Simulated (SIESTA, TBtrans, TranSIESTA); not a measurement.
# Transport through 11 atomic layers of Ge(001), Ge-terminated, between Pt(100) leads (relaxed at zero bias, lead layers held), part 3 of 5

Aim: how much does the transmission of 11 atomic layers of Ge(001), Ge-terminated, between Pt(100) leads (relaxed at zero bias, lead layers held) hang on the level of theory, and what does each level cost? The current runs along the third cell vector; the first and last atoms are layers of the leads.

SIESTA 5.4.2, TranSIESTA 5.4.2 and TBtrans 5.4.2; PBE, numerical atomic orbitals (DZP), PseudoDojo norm-conserving files converted to PSML; other levels are named step by step (the session's first sound run).

So far. Step 3 (The electrode): SIESTA lists orbital radii in bohr. The longest on the lead's atoms, 6.39 bohr, is 3.38 Å, so two such orbitals overlap up to 6.77 Å; the nearest atoms of layers two apart are 10.12 Å apart. The projectors of the pseudopotentials let the Hamiltonian reach a little farther than the overlap. Step 4 (The junction at zero bias): The open region is not held to a fixed charge; it ends 0.0064 electron over neutrality, which is small.

## 5. T(E) at 0 V

This step: PBE, numerical atomic orbitals (DZP), PseudoDojo norm-conserving files converted to PSML; open system by non-equilibrium Green functions (TBtrans 5.4.2).

With the Hamiltonian fixed, the transmission follows on an energy grid along the real axis; no further self-consistency is needed.

File TBT.fdf:

```
TS.Voltage 0 eV
%block TBT.k
  14 0 0 0.0
  0 14 0 0.0
  0 0 1 0.0
%endblock TBT.k
%block TBT.Contour.line
  from -0.62 eV to 0.62 eV
  delta 0.04 eV
  method mid-rule
%endblock TBT.Contour.line
TBT.T.Bulk true
TBT.DOS.Gf true
TBT.T.Eig 0
TBT.Elecs.Eta 0.0001 eV
%include DEV.fdf
```

On the command line:

```console
$ OMP_NUM_THREADS=1 mpirun -n 4 tbtrans TBT.fdf > dzp.tbt0.out
```

Output:

```text
[set-up: chosen lines alone; mixer, timer, moment and ruler lines and repeats of a warning are left out throughout]
                           *  WELCOME TO TBtrans  *
reinit: Reading from file TBT.fdf
reinit: System Label: DEV
tbt: Number of transport k-points = 100
tbt: Electronic temperature (reference)             =  300.0000 K
tbt: No applied bias
tbt:           >> Electrodes <<
tbt: >> Left
tbt:   Chemical shift                               =    0.000000 eV
tbt:   Electronic temperature                       =  300.000000 K
tbt:   Electrode self-energy imaginary Eta          =  0.1000E-03 eV
tbt: >> Right
tbt:   Chemical shift                               =    0.000000 eV
tbt:   Electronic temperature                       =  300.000000 K
tbt:   Electrode self-energy imaginary Eta          =  0.1000E-03 eV
ts:              >> TBtrans contour <<
 Left principal cell is perfect!
 Right principal cell is perfect!
Region (21): [A]-device
  [ 9 -- 29 ]
  [ 1 -- 8 ]
  [ 9 -- 14 ]
  [ 30 -- 37 ]
  [ 23 -- 29 ]
Region (5): [TRI] device region
tbt: [memory] sum of electrode and sparse: 15.557 MB
tbt: Estimated file size of DEV.TBT.nc: 8.229 MB
[...]
Currents (ensure entire Fermi function window):
Left -> Right, V [V] / I [A]:  0.00000     V /  0.00000     A
Left -> Right, V [V] / P [W]:  0.00000     V /  0.00000     W
```

The job ended after 5.5 min (4 MPI ranks of Arm Neoverse V1, shared host; peak memory 0.24 GiB).

Numbers from this step:

```
transmission at the Fermi level : 0.1484
open channels of the lead       : 4.118
conductance                     : 0.1524 G₀
conductance per area            : 7.49e13 S/m²
```

One spin. The transmission by energy, zero at the Fermi level:

```
energy (eV)  transmission
     -0.600         0.192
     -0.560         0.193
     -0.520         0.214
     -0.480         0.203
     -0.440         0.179
     -0.400         0.168
     -0.360         0.168
     -0.320         0.205
     -0.280         0.204
     -0.240         0.201
     -0.200         0.190
     -0.160         0.183
     -0.120         0.191
     -0.080         0.187
     -0.040         0.172
      0.000         0.148
      0.040         0.129
      0.080         0.145
      0.120         0.132
      0.160         0.142
      0.200         0.141
      0.240         0.119
      0.280         0.106
      0.320        0.0989
      0.360        0.0819
      0.400        0.0998
      0.440        0.0857
      0.480        0.0964
      0.520         0.110
      0.560         0.114
      0.600         0.136
```

At the mean Fermi level; k in fractions of b1, b2. Transmission by k, the first 40 of 100 rows:

```
      k1       k2    weight         t
 -0.4286        0    0.0102    0.2259
 -0.3571        0    0.0102    0.1953
 -0.2857        0    0.0102    0.3223
 -0.2143        0    0.0102     0.294
 -0.1429        0    0.0102    0.2695
-0.07143        0    0.0102     1.342
       0        0  0.005102    0.8127
     0.5        0  0.005102    0.2971
 -0.4286  0.07143    0.0102    0.1704
 -0.3571  0.07143    0.0102    0.1396
 -0.2857  0.07143    0.0102    0.2609
 -0.2143  0.07143    0.0102    0.5139
 -0.1429  0.07143    0.0102    0.4546
-0.07143  0.07143    0.0102   0.03073
       0  0.07143    0.0102     1.348
 0.07143  0.07143    0.0102   0.03073
  0.1429  0.07143    0.0102    0.4546
  0.2143  0.07143    0.0102    0.5139
  0.2857  0.07143    0.0102    0.2609
  0.3571  0.07143    0.0102    0.1396
  0.4286  0.07143    0.0102    0.1704
     0.5  0.07143    0.0102    0.2997
 -0.4286   0.1429    0.0102   0.01453
 -0.3571   0.1429    0.0102  0.004865
 -0.2857   0.1429    0.0102    0.0189
 -0.2143   0.1429    0.0102    0.1243
 -0.1429   0.1429    0.0102    0.4879
-0.07143   0.1429    0.0102    0.4387
       0   0.1429    0.0102    0.2685
 0.07143   0.1429    0.0102    0.4387
  0.1429   0.1429    0.0102    0.4879
  0.2143   0.1429    0.0102    0.1243
  0.2857   0.1429    0.0102    0.0189
  0.3571   0.1429    0.0102  0.004865
  0.4286   0.1429    0.0102   0.01453
     0.5   0.1429    0.0102   0.02136
 -0.4286   0.2143    0.0102   3.08e-5
 -0.3571   0.2143    0.0102  0.001496
 -0.2857   0.2143    0.0102   0.00654
 -0.2143   0.2143    0.0102   0.01192
```

Mulliken DOS an atom, one spin over height of the atomic layer and energy from the Fermi level.

Values in states/eV, 22 rows by 16 columns, each cell a mean:
```
0.25 0.22 0.14 0.09 0.07 0.05 0.04 0.04 0.04 0.05 0.07 0.10 0.15 0.23 0.26 0.17
0.28 0.26 0.16 0.10 0.07 0.05 0.04 0.04 0.04 0.05 0.08 0.11 0.16 0.27 0.29 0.18
0.28 0.23 0.13 0.10 0.06 0.05 0.03 0.03 0.03 0.05 0.06 0.10 0.13 0.23 0.25 0.18
0.29 0.23 0.15 0.16 0.07 0.06 0.04 0.04 0.04 0.06 0.07 0.16 0.15 0.24 0.40 0.26
0.30 0.21 0.12 0.12 0.06 0.05 0.03 0.04 0.03 0.05 0.06 0.12 0.12 0.21 0.34 0.27
0.40 0.42 0.11 0.11 0.06 0.05 0.03 0.03 0.03 0.05 0.06 0.11 0.11 0.41 0.39 0.48
0.44 0.24 0.11 0.12 0.06 0.05 0.03 0.04 0.04 0.05 0.06 0.12 0.11 0.24 0.39 0.52
0.56 0.25 0.11 0.13 0.06 0.06 0.04 0.04 0.04 0.06 0.06 0.13 0.11 0.24 0.51 0.67
0.74 0.35 0.11 0.13 0.06 0.06 0.04 0.04 0.04 0.05 0.06 0.13 0.11 0.35 0.75 0.99
0.81 0.45 0.11 0.15 0.07 0.06 0.05 0.04 0.05 0.06 0.07 0.15 0.12 0.51 0.76 1.15
0.85 0.42 0.12 0.15 0.07 0.06 0.05 0.04 0.05 0.06 0.07 0.15 0.12 0.41 0.76 1.06
0.96 0.46 0.13 0.18 0.08 0.07 0.06 0.05 0.06 0.07 0.08 0.18 0.13 0.45 0.86 1.20
1.04 0.53 0.15 0.23 0.10 0.10 0.08 0.08 0.08 0.10 0.10 0.23 0.14 0.52 0.93 1.22
1.09 0.56 0.12 0.17 0.08 0.07 0.05 0.04 0.05 0.07 0.08 0.17 0.12 0.56 0.96 1.28
1.21 0.66 0.13 0.18 0.09 0.07 0.06 0.05 0.06 0.07 0.09 0.18 0.12 0.63 1.04 1.35
1.02 0.58 0.12 0.19 0.10 0.07 0.06 0.05 0.06 0.07 0.10 0.19 0.12 0.56 0.91 1.04
1.00 0.60 0.14 0.25 0.12 0.09 0.07 0.05 0.07 0.09 0.12 0.24 0.13 0.58 0.88 0.93
0.91 0.55 0.12 0.19 0.10 0.08 0.06 0.05 0.06 0.07 0.10 0.19 0.12 0.54 0.81 0.80
0.86 0.54 0.12 0.19 0.10 0.08 0.07 0.05 0.07 0.08 0.10 0.19 0.11 0.54 0.78 0.71
0.88 0.63 0.15 0.51 0.29 0.35 0.51 0.31 0.50 0.32 0.28 0.49 0.16 0.63 0.82 0.71
0.91 0.57 0.12 0.22 0.12 0.10 0.10 0.07 0.10 0.10 0.12 0.22 0.13 0.57 0.86 0.76
0.89 0.55 0.12 0.19 0.11 0.08 0.09 0.06 0.09 0.08 0.11 0.19 0.11 0.55 0.84 0.71
```
Columns: height of the atomic layer (Å) from 8.92 to 33.1 (not evenly spaced); rows upwards: energy from the Fermi level (eV) from -0.6 to 0.6.

One spin. Table of open channels of the lead by energy, zero at the Fermi level:

```
energy (eV)  open channels of the lead
     -0.600                       4.26
     -0.560                       4.46
     -0.520                       4.26
     -0.480                       4.26
     -0.440                       4.26
     -0.400                       4.26
     -0.360                       4.38
     -0.320                       4.53
     -0.280                       4.67
     -0.240                       4.79
     -0.200                       5.02
     -0.160                       4.99
     -0.120                       4.89
     -0.080                       4.75
     -0.040                       4.44
      0.000                       4.12
      0.040                       3.74
      0.080                       3.53
      0.120                       3.07
      0.160                       2.80
      0.200                       2.47
      0.240                       2.45
      0.280                       2.37
      0.320                       2.37
      0.360                       1.88
      0.400                       1.86
      0.440                       1.87
      0.480                       1.58
      0.520                       1.58
      0.560                       1.58
      0.600                       1.62
```

One spin; device region. The density of states, device by energy, zero at the Fermi level; read off at these points:

```
energy (eV)  density of states, device (states/eV)
     -0.600                                   8.19
     -0.560                                   8.50
     -0.480                                   12.4
     -0.440                                   7.96
     -0.360                                   8.45
     -0.320                                   9.49
     -0.240                                   9.56
     -0.200                                   11.2
     -0.160                                   10.4
     -0.080                                   10.1
     -0.040                                   9.27
      0.000                                   8.37
      0.040                                   7.78
      0.080                                   8.66
      0.160                                   7.10
      0.200                                   4.87
      0.240                                   4.71
      0.320                                   5.40
      0.360                                   3.09
      0.440                                   3.60
      0.480                                   3.05
      0.560                                   4.33
      0.600                                   2.63
```

The conductance is 0.152 G0. By hand: With G0 = 2e²/h = 77.48 µS, G = 0.152 × 77.48 µS = 11.8 µS, a resistance of 84.7 kΩ a cell. Per area that is a resistance of 0.0134 Ω µm².

## 6. The junction at zero bias, case periodic cell

This step: PBE, numerical atomic orbitals (DZP), PseudoDojo norm-conserving files converted to PSML; periodic run of the junction (SIESTA 5.4.2).

Changed here: periodic cell. A periodic run needs no contour and no self-energies in its cycle; at zero bias it agrees with the open one where the leads screen well.

File DEV.fdf:

```
SystemLabel DEV
NumberOfAtoms 37
NumberOfSpecies 2
%block ChemicalSpeciesLabel
  1 78 Pt
  2 32 Ge
%endblock ChemicalSpeciesLabel
LatticeConstant 1.0 Ang
%block LatticeVectors
  3.970000 0.000000 0.000000
  0.000000 3.970000 0.000000
  0.000000 0.000000 42.028557
%endblock LatticeVectors
AtomicCoordinatesFormat Ang
%block AtomicCoordinatesAndAtomicSpecies
  0.000000 0.000000 0.992500 1
  1.985000 1.985000 0.992500 1
  1.985000 0.000000 2.977500 1
  0.000000 1.985000 2.977500 1
  0.000000 0.000000 4.962500 1
  1.985000 1.985000 4.962500 1
  1.985000 0.000000 6.947500 1
  0.000000 1.985000 6.947500 1
  0.000000 0.000000 8.933461 1
  1.985000 1.985000 8.909444 1
  1.985000 0.000000 10.856132 1
  -0.000000 1.985000 11.000948 1
  -0.000000 0.000000 12.536268 2
  1.985000 -0.000000 14.158680 2
  1.985000 1.985000 15.620004 2
  0.000000 1.985000 17.101128 2
  -0.000000 -0.000000 18.556920 2
  1.985000 -0.000000 20.021982 2
  1.985000 1.985000 21.486892 2
  0.000000 1.985000 22.942558 2
  0.000000 0.000000 24.423725 2
  1.985000 0.000000 25.885484 2
  1.985000 1.985000 27.508427 2
  1.985000 -0.000000 29.190471 1
  -0.000000 1.985000 29.044745 1
  0.000000 0.000000 31.141149 1
  1.985000 1.985000 31.114132 1
  1.985000 -0.000000 33.092955 1
  -0.000000 1.985000 33.118883 1
  0.000000 0.000000 35.081057 1
  1.985000 1.985000 35.081057 1
  1.985000 0.000000 37.066057 1
  0.000000 1.985000 37.066057 1
  0.000000 0.000000 39.051057 1
  1.985000 1.985000 39.051057 1
  1.985000 0.000000 41.036057 1
  0.000000 1.985000 41.036057 1
%endblock AtomicCoordinatesAndAtomicSpecies
XC.Functional GGA
XC.Authors PBE
PAO.BasisSize DZP
PAO.EnergyShift 0.01 Ry
PAO.SplitNorm 0.15
Mesh.Cutoff 300 Ry
ElectronicTemperature 300 K
Spin non-polarized
MaxSCFIterations 200
SCF.MustConverge true
SCF.DM.Tolerance 0.0001
SCF.H.Tolerance 0.001 eV
SCF.Mixer.Method Pulay
SCF.Mixer.Weight 0.05
SCF.Mixer.History 10
WriteMullikenPop 1
%block kgrid.MonkhorstPack
  8 0 0 0.0
  0 8 0 0.0
  0 0 2 0.0
%endblock kgrid.MonkhorstPack
%block TS.Elecs
  Left
  Right
%endblock TS.Elecs
%block TS.Elec.Left
  HS ELEC.TSHS
  DM-init bulk
  chemical-potential Left
  semi-inf-direction -A3
  electrode-position 1
  bulk true
  Eta 0.0001 eV
  Out-of-core false
  tbt.Out-of-core false
%endblock TS.Elec.Left
%block TS.Elec.Right
  HS ELEC.TSHS
  DM-init bulk
  chemical-potential Right
  semi-inf-direction +A3
  electrode-position end -1
  bulk true
  Eta 0.0001 eV
  Out-of-core false
  tbt.Out-of-core false
%endblock TS.Elec.Right
%block TS.ChemPots
  Left
  Right
%endblock TS.ChemPots
%block TS.ChemPot.Left
  mu V/2
  contour.eq
    begin
      C-Left
      T-Left
    end
%endblock TS.ChemPot.Left
%block TS.Contour.C-Left
  part circle
  from -120.0 eV + V/2 to -10 kT + V/2
  points 40
  method g-legendre
%endblock TS.Contour.C-Left
%block TS.Contour.T-Left
  part tail
  from prev to inf
  points 10
  method g-fermi
%endblock TS.Contour.T-Left
%block TS.ChemPot.Right
  mu -V/2
  contour.eq
    begin
      C-Right
      T-Right
    end
%endblock TS.ChemPot.Right
%block TS.Contour.C-Right
  part circle
  from -120.0 eV - V/2 to -10 kT - V/2
  points 40
  method g-legendre
%endblock TS.Contour.C-Right
%block TS.Contour.T-Right
  part tail
  from prev to inf
  points 10
  method g-fermi
%endblock TS.Contour.T-Right
TS.Elecs.Neglect.Principal true
TS.Contours.Eq.Pole 2.5 eV
%block TS.Contours.nEq
  neq
%endblock TS.Contours.nEq
%block TS.Contour.nEq.neq
  part line
  from -|V|/2 - 5 kT to |V|/2 + 5 kT
  delta 0.02 eV
  method mid-rule
%endblock TS.Contour.nEq.neq
Diag.ParallelOverK true
SaveElectrostaticPotential true
DM.UseSaveDM true
SolutionMethod diagon
TS.HS.Save true
```

On the command line:

```console
$ OMP_NUM_THREADS=1 mpirun -n 4 siesta DEV.fdf > periodic.scf0.out
```

Output:

```text
[...]
initatomlists: Number of atoms, orbitals, and projectors:     37   692  1030
siesta: k-grid: Number of k-points = 77
Attempting to read DM from file... Failed...
InitMesh: MESH = 48 x 48 x 450 = 1036800
[...]
iscf     Eharris(eV)        E_KS(eV)     FreeEng(eV)     dDmax    Ef(eV) dHmax(eV)
[...]
scf:   31  -119087.958685  -119087.958700  -119088.069029  0.000133 -2.762063  0.005709
   scf:   32  -119087.958674  -119087.958687  -119088.069032  0.000163 -2.762131  0.003408
   scf:   33  -119087.958682  -119087.958685  -119088.069033  0.000042 -2.762162  0.001282
   scf:   34  -119087.958683  -119087.958684  -119088.069033  0.000047 -2.762160  0.000516
[...]
SCF Convergence by DM+H criterion
max |DM_out - DM_in|         :     0.0000468681
max |H_out - H_in|      (eV) :     0.0005163116
SCF cycle converged after 34 iterations
siesta:         Total = -119087.958684
siesta:         Fermi =      -2.762160
Job completed
```

Wall time 19 min (4 MPI ranks); peak memory 1.6 GiB.

Counted from each run's Fermi level, the end layer's on-site energies lie 0.0021 eV from those of the bulk electrode, a small step on average.

## 7. T(E) at 0 V, case periodic cell

This step: PBE, numerical atomic orbitals (DZP), PseudoDojo norm-conserving files converted to PSML; Hamiltonian of the periodic cell between leads' self-energies (TBtrans 5.4.2).

Edit TBT.fdf of step 5 so:

```diff
@@ -1,2 +1,3 @@
 TS.Voltage 0 eV
+TBT.HS DEV.TSHS
 %block TBT.k
```

On the command line:

```console
$ OMP_NUM_THREADS=1 mpirun -n 4 tbtrans TBT.fdf > periodic.tbt0.out
```

Output:

```text
[set-up: chosen lines alone; mixer, timer, moment and ruler lines and repeats of a warning are left out throughout]
                           *  WELCOME TO TBtrans  *
reinit: Reading from file TBT.fdf
reinit: System Label: DEV
tbt: Number of transport k-points = 100
tbt: Electronic temperature (reference)             =  300.0000 K
tbt: No applied bias
tbt:           >> Electrodes <<
tbt: >> Left
tbt:   Chemical shift                               =    0.000000 eV
tbt:   Electronic temperature                       =  300.000000 K
[...]
tbt:   Electronic temperature                       =  300.000000 K
tbt:   Electrode self-energy imaginary Eta          =  0.1000E-03 eV
ts:              >> TBtrans contour <<
 Left principal cell is perfect!
 Right principal cell is perfect!
Region (21): [A]-device
  [ 9 -- 29 ]
  [ 1 -- 8 ]
  [ 9 -- 14 ]
  [ 30 -- 37 ]
  [ 23 -- 29 ]
Region (5): [TRI] device region
tbt: [memory] sum of electrode and sparse: 15.557 MB
tbt: Estimated file size of DEV.TBT.nc: 8.229 MB
[...]
Currents (ensure entire Fermi function window):
Left -> Right, V [V] / I [A]:  0.00000     V /  0.00000     A
Left -> Right, V [V] / P [W]:  0.00000     V /  0.00000     W
```

It took 5.6 min on 4 MPI ranks; peak memory 0.24 GiB.

One spin. Table of transmission by energy, zero at the Fermi level:

energy (eV), transmission and a bar from the least value:
```
   -0.600      0.194 #########################
   -0.560      0.193 #########################
   -0.520      0.216 ##############################
   -0.480      0.198 ##########################
   -0.440      0.181 ######################
   -0.360      0.170 ###################
   -0.320      0.204 ###########################
   -0.280      0.204 ###########################
   -0.240      0.200 ##########################
   -0.200      0.190 ########################
   -0.160      0.183 ######################
   -0.080      0.186 #######################
   -0.040      0.171 ####################
    0.000      0.150 ###############
    0.040      0.130 ##########
    0.080      0.147 ##############
    0.160      0.143 #############
    0.200      0.141 #############
    0.240      0.122 ########
    0.320      0.099 ###
    0.360      0.088 #
    0.400      0.100 ###
    0.440      0.085 
    0.480      0.096 ###
    0.560      0.113 ######
    0.600      0.135 ###########
```

The conductance is 0.153 G0, within 0.5 % of that of the case PBE, DZP. Per area that is a resistance of 0.0133 Ω µm².

## 8. The junction at zero bias, case basis SZP, periodic cell

This step: PBE, numerical atomic orbitals (SZP), PseudoDojo norm-conserving files converted to PSML; periodic run of the junction (SIESTA 5.4.2).

Changed here: basis SZP, periodic cell. A smaller basis is cheaper as a rule and a larger one more complete; the conductance shows what that is worth. The electrode was run again at this level first.

Edit DEV.fdf of step 6 so:

```diff
@@ -55,3 +55,3 @@
 XC.Authors PBE
-PAO.BasisSize DZP
+PAO.BasisSize SZP
 PAO.EnergyShift 0.01 Ry
@@ -86,3 +86,3 @@
   Eta 0.0001 eV
-  Out-of-core false
+  Out-of-core true
   tbt.Out-of-core false
@@ -97,3 +97,3 @@
   Eta 0.0001 eV
-  Out-of-core false
+  Out-of-core true
   tbt.Out-of-core false
```

On the command line:

```console
$ OMP_NUM_THREADS=1 mpirun -n 4 siesta DEV.fdf > szp.scf0.out
```

Output:

```text
[...]
initatomlists: Number of atoms, orbitals, and projectors:     37   492  1030
siesta: k-grid: Number of k-points = 77
Attempting to read DM from file... Failed...
InitMesh: MESH = 48 x 48 x 450 = 1036800
[...]
iscf     Eharris(eV)        E_KS(eV)     FreeEng(eV)     dDmax    Ef(eV) dHmax(eV)
[...]
scf:   33  -119080.547391  -119080.547397  -119080.658857  0.000036 -2.849789  0.001602
   scf:   34  -119080.547391  -119080.547394  -119080.658857  0.000032 -2.849779  0.001108
   scf:   35  -119080.547390  -119080.547392  -119080.658858  0.000021 -2.849748  0.001150
   scf:   36  -119080.547393  -119080.547392  -119080.658858  0.000007 -2.849751  0.000960
[...]
SCF Convergence by DM+H criterion
max |DM_out - DM_in|         :     0.0000069904
max |H_out - H_in|      (eV) :     0.0009596280
SCF cycle converged after 36 iterations
siesta:         Total = -119080.547392
siesta:         Fermi =      -2.849751
Job completed
```

Run time: 7.7 min. Hardware: 4 MPI ranks; peak memory 1.3 GiB.

Counted from each run's Fermi level, the end layer's on-site energies lie 0.0034 eV from those of the bulk electrode, a small step on average. The largest force on an atom between the electrode layers is 0.44 eV/Å.

(Part 3 of 5 ends here.)

[Logs are printed without paths, hosts, clocks, repeated set-up lines and the standing remarks that a program may print on its own settings, such as how far it seeks lower states.]

[Hosts, paths, dates, database ids (printed as entryN), source tags and the programs' standing remarks are cut or masked in the printed files.]

[The hand estimate by Mott's formula is printed only where it lies within 25 % of the full integral.]
